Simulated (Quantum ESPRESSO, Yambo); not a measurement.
A series of runs on BP (honeycomb monolayer).

The cell holds 2 atoms: 1 B and 1 P. Cell: a = 3.213 Å, b = 3.213 Å, c = 14.000 Å, α = 90.0°, β = 90.0°, γ = 120.0°. Vacuum lies along c.

```xyz
2
Lattice="3.2130 0.0000 0.0000 -1.6065 2.7825 0.0000 0.0000 0.0000 14.0000" Properties=species:S:1:pos:R:3
B     0.0000    1.8550    7.0000
P     1.6065    0.9275    7.0000
```

The structure was relaxed with PBE. The runs that relaxed it are not among those shown.

Gaps on the mesh. One mesh (6×6×1), Godby-Needs plasmon pole, 62 bands in every cell; biaxial strain per length. Fractional positions are the same in all cells. Bindings count from the shifted direct gap of the exciton run. Program: Yambo 5.3.0.

| run | strain (%) | PBE gap (eV) | G0W0 gap (eV) |
| --- | --- | --- | --- |
| -2 % | -2 | 0.830 | 1.693 |
| +0 % | 0 | 0.899 | 1.844 |
| +1 % | 1 | 0.928 | 1.908 |
| +2 % | 2 | 0.955 | 1.964 |
| +4 % | 4 | 1.001 | 2.056 |

Q: Fit the last column against the strain by a parabola and predict the withheld run, -1 % (strain = -1). How good is the prediction?

A parabola y = a + b x + c x² by least squares on 5 rows; the slopes between neighbouring rows, +0.0756, +0.0638, +0.0561 and +0.0459 eV per %, show how far the series bends.

G0W0: 1.844 +0.0679 x −0.0037 x² eV, with an r.m.s. residual of 0.000 eV. It predicts 1.772 eV; the run gave 1.772 eV, a miss of +0.000 eV, 0 % of the range of the series. The prediction is good.

At zero strain the slopes are +31 (PBE) and +68 (G0W0) meV per %.

Limits: not at the basis limit.

Wall times in the study that this comes from, which may hold more runs than are used here (PBE, BP, 2 atoms, cutoff 68 Ry), on shared hosts:

| program | run | k-mesh | bands | screening cutoff | frequencies | hardware | runs | wall time |
| --- | --- | --- | --- | --- | --- | --- | --- | --- |
| Quantum ESPRESSO's pw.x | SCF | 12×12×1 | – | – | – | 4 MPI ranks of Arm Neoverse V1 | 6 | 6.6 to 9.4 s each |
| Quantum ESPRESSO's pw.x | states at fixed density | 6×6×1 | 62 | – | – | 4 MPI ranks of Arm Neoverse V1 | 6 | 7.4 to 9.7 s each |

Each time is that of one step. Some steps read the files of earlier runs, which need not all be listed here.

[Paths, hosts, dates, memory and timing lines, banners, echoed tables and standing remarks are left out of the program output.]

[Logs are printed without paths, hosts, clocks, repeated set-up lines and the standing remarks that a program may print on its own settings, such as how far it seeks lower states.]

[Runs of the session that timed out or met a known fault of the program may be left out.]

[Hosts, paths, dates, database ids (printed as entryN), source tags and the programs' standing remarks are cut or masked in the printed files.]

[This study's Quantum ESPRESSO runs used version 7.5.]
